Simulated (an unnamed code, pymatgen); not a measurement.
# Indexing a powder pattern

The list is the powder pattern of one crystalline phase, taken with X-rays of λ = 0.7749 Å. It contains Mn and P.

Simulated with pymatgen: kinematic powder X-ray diffraction, neutral independent atoms without anomalous dispersion, Lorentz-polarisation factor of an unpolarised beam without monochromator; isotropic B of 0.95 Å² (Mn) and 0.89 Å² (P). In this Laue class inequivalent planes fall at the same angle; a line is named by one strong member, which may differ between radiations. Listed are lines of intensity 0.1 or more between 1° and 35°.

```
2θ (°)      I
 4.640    5.3
 9.287    2.7
13.950    1.1
18.636    2.7
20.213    1.3
20.393    1.8
21.100    1.1
21.615  100.0
22.936    2.5
23.354   24.9
25.529   56.6
26.527    0.4
28.112    0.1
29.841    0.3
32.267    0.2
33.535    1.5
```

Q: What are the crystal system, the lattice parameters and the possible space groups?

A cell with hexagonal axes accounts for every line: 1/d² = 4(h² + hk + k²)/(3a²) + l²/c². Least squares over the listed lines gives 4/(3a²) = 0.203906 and 1/c² = 0.001213 Å⁻².

```
2θ (°)  1/d² obs     hkl  1/d² calc
 4.640   0.01092     003    0.01091
 9.287   0.04366     006    0.04366
13.950   0.09823     009    0.09823
18.636   0.17464  0 0 12    0.17464
20.213   0.20512     101    0.20512
20.393   0.20875     012    0.20876
21.100   0.22331     104    0.22331
21.615   0.23422     015    0.23422
22.936   0.26332     107    0.26333
23.354   0.27288  0 0 15    0.27287
25.529   0.32519  1 0 10    0.32518
26.527   0.35065  0 1 11    0.35065
28.112   0.39293  0 0 18    0.39294
29.841   0.44162  0 1 14    0.44161
32.267   0.51437  1 0 16    0.51437
33.535   0.55440  0 1 17    0.55440
```

Cell: a = 2.5571 Å, c = 28.7151 Å; volume 162.6 Å³.

All indices obey -h+k+l=3n, so the lattice is rhombohedrally centred (R). The space group sets no further condition on zones or rows. Absences alone leave R3, R-3, R32, R3m and R-3m; intensities must choose among them.

The lines alone don't give the cell's content. In the model, 3 formula units of Mn4P fill the cell, 10.8 Å³ a site, density 7.68 g/cm³.

The structure behind the pattern is Mn4P in R-3m (no. 166):

| site | atom | x | y | z |
| --- | --- | --- | --- | --- |
| 6c | Mn | 2/3 | 1/3 | 0.7305 |
| 6c | Mn | 0 | 0 | 0.7982 |
| 3a | P | 0 | 0 | 0 |

The structure is made up (other elements in a known structure type) and was relaxed with DFT (PBE) in that symmetry; it need not be stable.

Wall times of the underlying runs (Mn4P), all on 4 threads of Arm Neoverse V1, shared host:

| program | run | level | atoms | k-mesh | cutoff | wall time |
| --- | --- | --- | --- | --- | --- | --- |
| pymatgen | X-ray powder pattern | – | – | – | – | 1.5 s |
| unnamed code | cell relaxation | PBE, spin-polarised | 5 | 11×11×11 | 420 eV | 6.6 min |

[Logs are printed without paths, hosts, clocks, repeated set-up lines and the standing remarks that a program may print on its own settings, such as how far it seeks lower states.]

[A formula made up here can match a known compound.]
